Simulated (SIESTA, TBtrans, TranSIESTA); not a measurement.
# Transport through 2 layers of Pd in Cu(100), on the host's in-plane sites (relaxed at zero bias, lead layers held), part 2 of 2

Which level of theory is enough for the transmission of 2 layers of Pd in Cu(100), on the host's in-plane sites (relaxed at zero bias, lead layers held)? The current runs along the third cell vector; the first and last atoms are layers of the leads.

SIESTA 5.4.2, TranSIESTA 5.4.2 and TBtrans 5.4.2; PBE, numerical atomic orbitals (DZP), PseudoDojo norm-conserving files converted to PSML; other levels are named step by step (the session's first sound run).

So far, transmission at the Fermi level: step 6 (transmission at zero bias) 0.603; step 8 (case basis SZP, periodic cell) 0.583. Also open channels of the lead: step 6 0.892.

In doubt: a PseudoDojo file used here is known to give poor structures and forces (steps 11, 12), which bears on pressures, cells, forces and phonons.

**9. The junction at zero bias, case functional LDA, periodic cell**

This step: LDA, numerical atomic orbitals (DZP), PseudoDojo norm-conserving files converted to PSML; periodic run of the junction (SIESTA 5.4.2).

Changed here: functional LDA, periodic cell. The functional moves the levels of the channel against the Fermi level. The electrode was run again at this level first.

DEV.fdf

```
SystemLabel DEV
NumberOfAtoms 14
NumberOfSpecies 2
%block ChemicalSpeciesLabel
  1 29 Cu
  2 46 Pd
%endblock ChemicalSpeciesLabel
LatticeConstant 1.0 Ang
%block LatticeVectors
  2.573869 0.000000 0.000000
  0.000000 2.573869 0.000000
  0.000000 0.000000 26.456214
%endblock LatticeVectors
AtomicCoordinatesFormat Ang
%block AtomicCoordinatesAndAtomicSpecies
  0.000000 0.000000 0.910000 1
  1.286934 1.286934 2.730000 1
  0.000000 0.000000 4.550000 1
  1.286934 1.286934 6.370000 1
  -0.000000 -0.000000 8.259856 1
  1.286934 1.286934 10.146398 1
  -0.000000 -0.000000 12.113715 2
  1.286934 1.286934 14.342470 2
  -0.000000 -0.000000 16.309953 1
  1.286934 1.286934 18.196408 1
  0.000000 0.000000 20.086214 1
  1.286934 1.286934 21.906214 1
  0.000000 0.000000 23.726214 1
  1.286934 1.286934 25.546214 1
%endblock AtomicCoordinatesAndAtomicSpecies
XC.Functional LDA
XC.Authors PW92
PAO.BasisSize DZP
PAO.EnergyShift 0.01 Ry
PAO.SplitNorm 0.15
Mesh.Cutoff 300 Ry
ElectronicTemperature 300 K
Spin non-polarized
MaxSCFIterations 200
SCF.MustConverge true
SCF.DM.Tolerance 0.0001
SCF.H.Tolerance 0.001 eV
SCF.Mixer.Method Pulay
SCF.Mixer.Weight 0.05
SCF.Mixer.History 10
WriteMullikenPop 1
%block kgrid.MonkhorstPack
  10 0 0 0.0
  0 10 0 0.0
  0 0 2 0.0
%endblock kgrid.MonkhorstPack
%block TS.Elecs
  Left
  Right
%endblock TS.Elecs
%block TS.Elec.Left
  HS ELEC.TSHS
  DM-init bulk
  chemical-potential Left
  semi-inf-direction -A3
  electrode-position 1
  bulk true
  Eta 0.0001 eV
  Out-of-core true
  tbt.Out-of-core false
%endblock TS.Elec.Left
%block TS.Elec.Right
  HS ELEC.TSHS
  DM-init bulk
  chemical-potential Right
  semi-inf-direction +A3
  electrode-position end -1
  bulk true
  Eta 0.0001 eV
  Out-of-core true
  tbt.Out-of-core false
%endblock TS.Elec.Right
%block TS.ChemPots
  Left
  Right
%endblock TS.ChemPots
%block TS.ChemPot.Left
  mu V/2
  contour.eq
    begin
      C-Left
      T-Left
    end
%endblock TS.ChemPot.Left
%block TS.Contour.C-Left
  part circle
  from -130.0 eV + V/2 to -10 kT + V/2
  points 40
  method g-legendre
%endblock TS.Contour.C-Left
%block TS.Contour.T-Left
  part tail
  from prev to inf
  points 10
  method g-fermi
%endblock TS.Contour.T-Left
%block TS.ChemPot.Right
  mu -V/2
  contour.eq
    begin
      C-Right
      T-Right
    end
%endblock TS.ChemPot.Right
%block TS.Contour.C-Right
  part circle
  from -130.0 eV - V/2 to -10 kT - V/2
  points 40
  method g-legendre
%endblock TS.Contour.C-Right
%block TS.Contour.T-Right
  part tail
  from prev to inf
  points 10
  method g-fermi
%endblock TS.Contour.T-Right
TS.Elecs.Neglect.Principal true
TS.Contours.Eq.Pole 2.5 eV
%block TS.Contours.nEq
  neq
%endblock TS.Contours.nEq
%block TS.Contour.nEq.neq
  part line
  from -|V|/2 - 5 kT to |V|/2 + 5 kT
  delta 0.02 eV
  method mid-rule
%endblock TS.Contour.nEq.neq
Diag.ParallelOverK true
SaveElectrostaticPotential true
DM.UseSaveDM true
SolutionMethod diagon
TS.HS.Save true
```

Started as:

```bash
> OMP_NUM_THREADS=1 mpirun -n 4 siesta DEV.fdf > lda.scf0.out
```

It took 77 s on 4 MPI ranks of Arm Neoverse V2, shared host; peak memory 0.89 GiB.

Counted from each run's Fermi level, the end layer's on-site energies lie 0.049 eV from those of the bulk electrode, a small step on average.

**10. T(E) at 0 V (run 2)**

This step: LDA, numerical atomic orbitals (DZP), PseudoDojo norm-conserving files converted to PSML; Hamiltonian of the periodic cell between leads' self-energies (TBtrans 5.4.2).

TBT.fdf

```
TS.Voltage 0 eV
TBT.HS DEV.TSHS
%block TBT.k
  20 0 0 0.0
  0 20 0 0.0
  0 0 1 0.0
%endblock TBT.k
%block TBT.Contour.line
  from -0.62 eV to 0.62 eV
  delta 0.04 eV
  method mid-rule
%endblock TBT.Contour.line
TBT.T.Bulk true
TBT.DOS.Gf true
TBT.T.Eig 0
TBT.Elecs.Eta 0.0001 eV
%include DEV.fdf
```

Started as:

```bash
> OMP_NUM_THREADS=1 mpirun -n 4 tbtrans TBT.fdf > lda.tbt0.out
```

Wall time 69 s (4 MPI ranks); peak memory 0.19 GiB.

One spin. The transmission by energy, zero at the Fermi level:

energy (eV), transmission and a bar from the least value:
```
   -0.600      0.442 
   -0.560      0.455 ##
   -0.480      0.454 ##
   -0.440      0.480 ######
   -0.360      0.510 ##########
   -0.320      0.570 ###################
   -0.240      0.597 #######################
   -0.200      0.606 #########################
   -0.160      0.617 ##########################
   -0.080      0.619 ###########################
   -0.040      0.618 ##########################
    0.000      0.618 ##########################
    0.040      0.620 ###########################
    0.080      0.622 ###########################
    0.160      0.627 ############################
    0.200      0.627 ############################
    0.240      0.623 ###########################
    0.320      0.618 ##########################
    0.360      0.615 ##########################
    0.440      0.620 ###########################
    0.480      0.630 ############################
    0.560      0.642 ##############################
    0.600      0.640 ##############################
```

The conductance is 0.619 G0, 2.8 % over that of the case periodic cell. The layers next to the electrodes carry up to 2.6 times the density of states of their neighbours, as a mean over the energy window, which a clean join to the bulk electrodes would not give, so these densities of states aren't the junction's own. In two junctions of this kind that were run again with their own Hamiltonian in the electrode layers, the excess vanished and the conductance moved by 4 and 5 % (one of them with a smaller broadening too); single k-points can move more. Per area that is a resistance of 0.00138 Ω µm², or 0.429 fΩ m² once the contact resistance of the lead's 0.8971 channels (thermal mean) is taken off.

**11. The junction at zero bias**

This step: PBE, numerical atomic orbitals (DZP), PseudoDojo norm-conserving files converted to PSML; periodic run of the junction (SIESTA 5.4.2).

 The transverse mesh named in this case acts in the transmission step alone.

DEV.fdf, as its differences from that of step 9:

```diff
@@ -30,4 +30,4 @@
 %endblock AtomicCoordinatesAndAtomicSpecies
-XC.Functional LDA
-XC.Authors PW92
+XC.Functional GGA
+XC.Authors PBE
 PAO.BasisSize DZP
```

Started as:

```bash
> OMP_NUM_THREADS=1 mpirun -n 4 siesta DEV.fdf > dense.scf0.out
```

Run time: 83 s. Hardware: 4 MPI ranks; peak memory 0.9 GiB.

Counted from each run's Fermi level, the end layer's on-site energies lie 0.050 eV from those of the bulk electrode, a step that scatters a little.

**12. T(E) at 0 V (run 3)**

This step: PBE, numerical atomic orbitals (DZP), PseudoDojo norm-conserving files converted to PSML; Hamiltonian of the periodic cell between leads' self-energies (TBtrans 5.4.2).

TBT.fdf, as its differences from that of step 10:

```diff
@@ -3,4 +3,4 @@
 %block TBT.k
-  20 0 0 0.0
-  0 20 0 0.0
+  40 0 0 0.0
+  0 40 0 0.0
   0 0 1 0.0
```

Started as:

```bash
> OMP_NUM_THREADS=1 mpirun -n 4 tbtrans TBT.fdf > dense.tbt0.out
```

Run time: 4.5 min. Hardware: 4 MPI ranks; peak memory 0.24 GiB.

One spin. The transmission by energy, zero at the Fermi level:

| energy (eV) | transmission |
| --- | --- |
| -0.600 | 0.463 |
| -0.560 | 0.465 |
| -0.520 | 0.478 |
| -0.480 | 0.495 |
| -0.440 | 0.510 |
| -0.400 | 0.518 |
| -0.360 | 0.543 |
| -0.320 | 0.557 |
| -0.280 | 0.574 |
| -0.240 | 0.581 |
| -0.200 | 0.586 |
| -0.160 | 0.589 |
| -0.120 | 0.589 |
| -0.080 | 0.594 |
| -0.040 | 0.597 |
| 0.000 | 0.597 |
| 0.040 | 0.603 |
| 0.080 | 0.612 |
| 0.120 | 0.616 |
| 0.160 | 0.613 |
| 0.200 | 0.608 |
| 0.240 | 0.606 |
| 0.280 | 0.611 |
| 0.320 | 0.620 |
| 0.360 | 0.618 |
| 0.400 | 0.622 |
| 0.440 | 0.619 |
| 0.480 | 0.622 |
| 0.520 | 0.626 |
| 0.560 | 0.630 |
| 0.600 | 0.635 |

The conductance is 0.600 G0, within 0.5 % of that of the case periodic cell. The layers next to the electrodes carry up to 3.1 times the density of states of their neighbours, as a mean over the energy window, which a clean join to the bulk electrodes would not give, so these densities of states aren't the junction's own. In two junctions of this kind that were run again with their own Hamiltonian in the electrode layers, the excess vanished and the conductance moved by 4 and 5 % (one of them with a smaller broadening too); single k-points can move more. Per area that is a resistance of 0.00143 Ω µm², or 0.485 fΩ m² once the contact resistance of the lead's 0.9082 channels (thermal mean) is taken off.

**13. The ladder of levels**

This step: transmission of one junction over levels of basis, functional and code, with cost (SIESTA post-processed).

The levels are set side by side. They share one geometry, unless a row names other leads, so they differ by the settings that each row names.

Times from shared hosts. Ladder, by row:

| level | program | T at E_F, sum over listed spins | conductance (G0) | r.m.s. of T(E) from the first row | core-minutes, all zero-bias steps |
| --- | --- | --- | --- | --- | --- |
| periodic cell | TBtrans | 0.6031 | 0.602 | 0 | 10.55 |
| basis SZP, periodic cell | TBtrans | 0.5834 | 0.5828 | 0.05486 | 5.39 |
| functional LDA, periodic cell | TBtrans | 0.6181 | 0.6188 | 0.01942 | 10.4 |
| periodic cell, transverse k mesh 40×40 | TBtrans | 0.5969 | 0.5995 | 0.01828 | 24.3 |

1e-10 stands for smaller values and for energies where a level's lead has no channel. Transmission against energy, zero at the Fermi level:

| energy (eV) | periodic cell | basis SZP, periodic cell | functional LDA, periodic cell | periodic cell, transverse k mesh … |
| --- | --- | --- | --- | --- |
| -0.600 | 0.437 | 0.413 | 0.442 | 0.463 |
| -0.520 | 0.449 | 0.463 | 0.447 | 0.478 |
| -0.480 | 0.475 | 0.455 | 0.454 | 0.495 |
| -0.440 | 0.450 | 0.453 | 0.480 | 0.510 |
| -0.360 | 0.543 | 0.514 | 0.510 | 0.543 |
| -0.280 | 0.566 | 0.564 | 0.593 | 0.574 |
| -0.240 | 0.585 | 0.569 | 0.597 | 0.581 |
| -0.200 | 0.589 | 0.572 | 0.606 | 0.586 |
| -0.120 | 0.598 | 0.584 | 0.616 | 0.589 |
| -0.040 | 0.602 | 0.585 | 0.618 | 0.597 |
| 0.000 | 0.603 | 0.583 | 0.618 | 0.597 |
| 0.040 | 0.601 | 0.581 | 0.620 | 0.603 |
| 0.120 | 0.604 | 0.576 | 0.621 | 0.616 |
| 0.200 | 0.608 | 0.566 | 0.627 | 0.608 |
| 0.240 | 0.597 | 0.553 | 0.623 | 0.606 |
| 0.280 | 0.605 | 0.525 | 0.620 | 0.611 |
| 0.360 | 0.603 | 0.524 | 0.615 | 0.618 |
| 0.440 | 0.601 | 0.513 | 0.620 | 0.619 |
| 0.480 | 0.608 | 0.513 | 0.630 | 0.622 |
| 0.520 | 0.614 | 0.506 | 0.642 | 0.626 |
| 0.600 | 0.622 | 0.511 | 0.640 | 0.635 |

**14. Summary of results**

| Item | Value |
| --- | --- |
| conductance, periodic cell | 0.602 G₀ |
| conductance, basis SZP, periodic cell | 0.583 G₀ |
| conductance, functional LDA, periodic cell | 0.619 G₀ |
| conductance, periodic cell, transverse k mesh 40×40 | 0.600 G₀ |
| largest force component left on a free atom in the relaxation shown, at its settings | 0.0669 eV/Å |

**Reading.** The conductance is 0.602 G0 by periodic cell and spans 0.583 (basis SZP, periodic cell) to 0.619 G0 (functional LDA, periodic cell) over the 4 levels of the ladder counted here; side tests aren't counted. So the choice hardly matters here. In the case periodic cell the junction passes 67 % of what the lead's channels allow. Among rungs that give a conductance the cost spans 5.4 to 24 core-minutes on shared hosts, where costs within about 30 % count as alike and the number of cycles enters too; among the ladder's rungs the cheapest within 10 % of the conductance by periodic cell is basis SZP, periodic cell, a match at the Fermi level that need not hold over the whole curve. T(E) is not on one transverse mesh throughout (20×20 and 40×40), so differences between cases hold the meshes' errors too. The join to the bulk electrodes is poor in 4 of the transmission runs shown, as the density of states beside them shows, so differences of a few per cent between cases aren't significant. The film keeps the host's in-plane lattice and layer stacking, a strained phase that need not be stable. Of the session's 16 records, 4 are not shown: repeated electrode runs and relaxations, cycles of the same form as earlier ones, some side tests of settings, or summaries that rest on unsound runs.

[Logs are printed without paths, hosts, clocks, repeated set-up lines and the standing remarks that a program may print on its own settings, such as how far it seeks lower states.]

[Hosts, paths, dates, database ids (printed as entryN), source tags and the programs' standing remarks are cut or masked in the printed files.]
